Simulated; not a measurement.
Below: the electronic bands of Sn wire along [111], 38 atoms a period, H-terminated.

Computed with an electronic-structure code: DFT r2SCAN, plane waves, PAW; bands of a perfect wire at the PBE geometry; PAW set soft_1. Settings: cutoff 500 eV, 1×1×6 k-mesh, Fermi-Dirac occupations, smearing width 0.05 eV, PAW set soft 1. The program's warnings: k point list ram cut, slots ram shed and subspace factor ram capped.

Electronic bands along the path, in eV, zero at the Fermi level; v1 is the highest filled band, c1 the lowest empty one:

```tsv
point	v4	v3	v2	v1	c1	c2	c3	c4
Γ	-1.36	-1.29	-1.29	-0.71	0.72	1.34	1.34	1.47
halfway	-1.51	-1.21	-1.21	-1.18	1.00	1.09	1.09	1.25
Z	-1.43	-1.43	-1.33	-1.33	0.92	1.01	1.01	1.38
```

Describe the result.

The path shows a direct gap of 1.43 eV (valence top at Γ, conduction bottom at Γ). The 562 valence electrons fill 281 bands exactly, which allows a gap.

Measured cost: 67 min on 4 threads of Intel Xeon Platinum 8375C at 2.90GHz (Ice Lake), shared host (SCF and bands, r2SCAN, Sn19H15, 68 atoms, k-mesh 1×1×6, cutoff 500 eV).

[Logs are printed without paths, hosts, clocks, repeated set-up lines and the standing remarks that a program may print on its own settings, such as how far it seeks lower states.]

[Hosts, paths, dates, database ids (printed as entryN), source tags and the programs' standing remarks are cut or masked in the printed files.]
